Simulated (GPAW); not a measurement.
Computed results, one entry a study.

### Screening of a field by alpha-In2S3 ferroelectric layer monolayer

The cell holds 5 atoms: 3 S and 2 In. Its edges and angles: a = 3.922 Å, b = 3.922 Å, c = 20.383 Å, α = 90.0°, β = 90.0°, γ = 120.0°. Vacuum lies along c.

```xyz
5
Lattice="3.9219 0.0000 0.0000 -1.9609 3.3965 0.0000 0.0000 0.0000 20.3831" Properties=species:S:1:pos:R:3
S     0.0000    0.0000    7.0000
In    0.0000    2.2643    8.1429
S     0.0000    2.2643   10.5525
In    1.9609    1.1322   12.1772
S     0.0000    0.0000   13.3831
```

* method: GPAW, PAW setups; slab in vacuum (and 2 further levels or steps)
* program: GPAW 26.7.0
* settings of one run: mode pw, cutoff 400 eV, PBE, k mesh (9, 9), fermi-dirac smearing, smearing width 0.05 eV, nbands 160, dipole on, probe 4.8 Å, vac 7 Å
* cost: 10 runs, 34 min in all on 1 thread of Arm Neoverse V1, shared host (the runs of this entry)
* notes: The levels nearest the Fermi level on the mesh lie 1.15 eV apart, so the slab is gapped there: the smearing puts the Fermi level inside the gap, and from either face the ionisation energy is the work function plus 0.64 eV. Both are Kohn-Sham levels on the mesh, and semilocal gaps are too small, so the affinity tends to come out too large and the ionisation energy too small. The relaxation of atoms and cell ran in a fully periodic cell without the dipole layer, so the atoms of this polar layer felt a small spurious field. The layer’s cell and atoms come from the relaxation; spin-orbit coupling and temperature are left out.
* work function, upper and lower face (Fermi level placed in the gap by the smearing): 6.410 and 4.956 eV
* ionisation energy from the upper face (highest filled level on the mesh): 7.05 eV
* electron affinity from the upper face (lowest empty Kohn-Sham level on the mesh): 5.90 eV
* dipole along the normal: -0.107 e Å
* induced dipole per field: 0.574 e Å per V/Å
* out-of-plane polarisability per area, α/(ε0 A): 7.79 Å

The field induces 0.574 e Å per V/Å, a polarisable thickness α/(ε0 A) of 7.79 Å beside 6.38 Å between the outermost nuclei. A perfect conductor would give the distance between its two image planes; a dielectric of thickness t gives t(1 - 1/ε). The two faces differ by 1.5 eV, the step that the slab's dipole makes (e p/(ε0 A) gives 1.5 eV), so the dipole layer is needed.

[Logs are printed without paths, hosts, clocks, repeated set-up lines and the standing remarks that a program may print on its own settings, such as how far it seeks lower states.]

[Hosts, paths, dates, database ids (printed as entryN), source tags and the programs' standing remarks are cut or masked in the printed files.]
